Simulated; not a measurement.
# What other settings do to the phonons of MgTiTe3 (built on the sites of a database entry of BaTiO3), part 2 of 2

Aim: a phonon run on MgTiTe3 (built on the sites of a database entry of BaTiO3) at the usual settings, then tests of other inputs against it.

DFT PBE+D3(BJ), scalar-relativistic, plane waves, PAW.

So far. Step 2 (Linear response at the zone centre): Before it was imposed, the acoustic sum rule was missed by 5.2e-5 eV/Å². Small misses are needed for a sound result but don't prove that mesh and cutoff are converged. The lowest optical mode is imaginary, 41.7i cm⁻¹, so the energy falls along it.

The structure was built from a prototype and need not be the compound's stable phase.

## 4. Test: listed wavevectors

The change under test: listed wavevectors. Wavevectors can be solved one by one, with no interpolation.

Input file input.yaml:

```yaml
crystal:
  lattice:
    - [5.4777658673, 0.0, 0.0]
    - [0.0, 5.4777658673, 0.0]
    - [0.0, 0.0, 5.4637026632]
  atoms:
    - { symbol: Mg, position: [0.0, 0.0, -0.2305991639] }
    - { symbol: Ti, position: [0.5, 0.5, 0.4898131398] }
    - { symbol: Te, position: [0.5, 0.5, 0.0402955509] }
    - { symbol: Te, position: [0.5, 0.0, 0.6217452365] }
    - { symbol: Te, position: [0.0, 0.5, 0.6217452365] }
kpoints:
  mp_grid: { grid: [8, 8, 8] }
hamiltonian:
  xc: pbe
  dispersion: d3bj
scf:
  occupations: { method: methfessel_paxton, width: 0.2 }
output:
  eigenvalues: true
phonons:
  method: dfpt
  qpoints: [[0.5, 0, 0], [0.5, 0.5, 0], [0.25, 0, 0]]
```

Started as:

```sh
> dft run input.yaml --threads 8 --pin off --max-ram 14336MiB --backend cpu --events-out ev --progress --plain --runs-dir out
```

Numbers of over 12 decimals in the logs are rounded to 6 here.

Output:

```text
Engine: dft, aarch64-unknown-linux-gnu
Pseudopotentials: kind: paw
Pseudopotential: Mg, paw, valence charge 10, recommended cutoff 420 eV (normal), Mg.paw
Pseudopotential: Ti, paw, valence charge 12, recommended cutoff 420 eV (normal), Ti.paw
Pseudopotential: Te, paw, valence charge 16, recommended cutoff 420 eV (normal), Te.paw
Functional definition: PBE
  parameter kappa = 0.804
  parameter beta = 0.066725
  exchange = pbe_x(kappa = kappa, mu = beta*pi^2/3)
  correlation = pbe_c(beta = beta)
Crystal: 5 atoms, lattice volume = 163.943 Å³
Basis set: ecut = 420 eV, 3191 PW (Γ), exchange–correlation on 80×80×80 points (8 copies of the dense FFT grid, shifted against one another)
Bands: 42, of which v1, the nominal top of the filled ones, is band 35 counted from 1 (34 counted from 0)
Symmetry: 8 space group operations
k-points: 75 of 512 (time reversal used)
Non-local potential: Mg, projectors of the file, l = 0: 3, l = 1: 2, l = 2: 1
Non-local potential: Ti, projectors of the file, l = 0: 3, l = 1: 2, l = 2: 3, l = 3: 1
Non-local potential: Te, projectors of the file, l = 0: 2, l = 1: 2, l = 2: 2, l = 3: 2
PAW form: soft (Blöchl's): semilocal exchange-correlation on the pseudo side does not see the compensation charge
PAW one-centre angular grid: Mg, 110 points (default); XC on 64 Gauss nodes
PAW one-centre angular grid: Ti, 590 points (default); XC on 64 Gauss nodes
PAW one-centre angular grid: Te, 590 points (default); XC on 64 Gauss nodes
Initial density: superposition of atomic densities (neutral atoms: chi_scale 0, normalization atom), corrected by the library's trained network
Initial wavefunctions: pseudopotential atomic-orbital guess
Functional: x = pbe(κ = 0.804, μ = 0.219515), c = pbe(β = 0.066725)
SCF iter   1: F=—  HF=-25366.908499 eV  |F-HF|=—  |Δ(HF+E_count)|=         —  Δρ=4.54e-3  dr2=2.54e-2  ethr=1.77e-3  ⟨swp⟩=7.0  Hψ=12471  notcnv=0
preconditioner: auto → none  [metal: Δε(μ)=0.068 eV  Ē_g=6.356 eV  σ=0.200 eV  W_gap=0.28  n_scr=32 (ndim 8)  ℏωp=14.2 eV  f_vac=0.153  D(μ)=1.05/eV (n_scr^D=0)  sad-step TF]
SCF iter   2: F=—  HF=-25366.904442 eV  |F-HF|=—  |Δ(HF+E_count)|=   4.06e-3  S|Δr|=    0.00e0  Δρ=2.39e-3  dr2=8.48e-3  ethr=3.63e-5  ⟨swp⟩=2.1  Hψ=6142  notcnv=0
SCF iter   3: F=—  HF=-25366.918249 eV  |F-HF|=—  |Δ(HF+E_count)|=   1.38e-2  S|Δr|=    0.00e0  Δρ=7.10e-3  dr2=1.72e-1  ethr=1.21e-5  ⟨swp⟩=2.0  Hψ=5799  notcnv=0  recentre
SCF iter   4: F=—  HF=-25366.905001 eV  |F-HF|=—  |Δ(HF+E_count)|=   1.32e-2  S|Δr|=    0.00e0  Δρ=1.61e-3  dr2=8.42e-3  ethr=1.21e-5  ⟨swp⟩=2.0  Hψ=5904  notcnv=0
SCF iter   5: F=—  HF=-25366.904375 eV  |F-HF|=—  |Δ(HF+E_count)|=   6.26e-4  S|Δr|=    0.00e0  Δρ=2.97e-4  dr2=9.01e-5  ethr=1.20e-5  ⟨swp⟩=1.1  Hψ=3175  notcnv=0
SCF iter   6: F=—  HF=-25366.904445 eV  |F-HF|=—  |Δ(HF+E_count)|=   7.05e-5  S|Δr|=    0.00e0  Δρ=5.98e-5  dr2=5.41e-6  ethr=1.29e-7  ⟨swp⟩=2.5  Hψ=5417  notcnv=0
SCF iter   7: F=—  HF=-25366.904442 eV  |F-HF|=—  |Δ(HF+E_count)|=   3.17e-6  S|Δr|=    0.00e0  Δρ=1.75e-5  dr2=5.61e-7  ethr=7.73e-9  ⟨swp⟩=2.1  Hψ=4796  notcnv=0
SCF iter   8: F=—  HF=-25366.904442 eV  |F-HF|=—  |Δ(HF+E_count)|=   1.91e-7  S|Δr|=    0.00e0  Δρ=7.51e-6  dr2=1.80e-7  ethr=8.02e-10  ⟨swp⟩=2.1  Hψ=5171  notcnv=0
SCF iter   9: F=—  HF=-25366.904442 eV  |F-HF|=—  |Δ(HF+E_count)|=   1.34e-8  S|Δr|=    0.00e0  Δρ=1.19e-6  dr2=2.61e-9  ethr=2.57e-10  ⟨swp⟩=2.0  Hψ=3587  notcnv=0
SCF iter  10: F=—  HF=-25366.904442 eV  |F-HF|=—  |Δ(HF+E_count)|=   1.62e-9  S|Δr|=    0.00e0  Δρ=4.86e-7  dr2=7.01e-10  ethr=3.72e-12  ⟨swp⟩=2.0  Hψ=5586  notcnv=0
SCF iter  11: F=—  HF=-25366.904442 eV  |F-HF|=—  |Δ(HF+E_count)|=    0.00e0  S|Δr|=    0.00e0  Δρ=1.19e-7  dr2=1.88e-11  ethr=1.00e-12  ⟨swp⟩=2.0  Hψ=3882  notcnv=0
SCF iter  12: F=-25366.904442 eV  HF=-25366.904442 eV  |F-HF|=0.00e0  |Δ(HF+E_count)|=  2.18e-11  S|Δr|=    0.00e0  Δρ=4.26e-8  dr2=2.43e-12  ethr=1.00e-12  ⟨swp⟩=8.9  Hψ=15727  notcnv=0
SCF 1 converged in 12 iterations: F = -25366.904442 eV  dr2 = 2.43e-12
[...]
NSCF: frozen V_eff on 75 k-points
NSCF: frozen V_eff on 125 k-points
DFPT response loops at q = (0, 0, 0) (fractional): preconditioner auto → none (partly filled bands, converged f_vac=0.155); β = 0.50; Broyden in place of MSR1
NSCF: frozen V_eff on 250 k-points
DFPT response loops at q = (0.5, 0, 0) (fractional): mixed as the last ones told, above
```

Wall time 4.9 min (8 threads of Arm Neoverse V2, shared host); peak memory 2.6 GiB.

The run was cut off at the time limit after its SCF cycle had converged; no result of it is taken.

The program's message: “Warning: RAYON”

## 5. Summary of results

| Quantity | Value |
| --- | --- |
| highest optical mode at the zone centre (no LO-TO term), base | 315 cm⁻¹ |
| lowest optical zone-centre mode, base | -41.7 cm⁻¹ |

What this shows: With a smaller cell the modes at Γ move by up to 101.3 cm⁻¹, and the result is not to be trusted. With listed wavevectors the run was stopped at its time limit after 294 s, which says nothing on the setting. The base run itself has imaginary modes: it ran to its end, but the structure is not a minimum. With no gap, or one that is small against the smearing, the frequencies hang on the k mesh and the smearing, most of all near Kohn anomalies. A semilocal functional can close a gap that the real compound would have, so the metallic treatment may be an artefact of the level. Spin-orbit coupling is left out, which can matter for the heavy elements here. In the phonons the program treats the change of the C6 weights of the dispersion term with coordination only in part. The starting cell was built on a prototype and not taken from a measurement, so the phase need not exist. These are harmonic frequencies at zero temperature: anharmonic shifts, linewidths and thermal expansion are left out.

[Logs are printed without paths, hosts, clocks, repeated set-up lines and the standing remarks that a program may print on its own settings, such as how far it seeks lower states.]

[Hosts, paths, dates, database ids (printed as entryN), source tags and the programs' standing remarks are cut or masked in the printed files.]
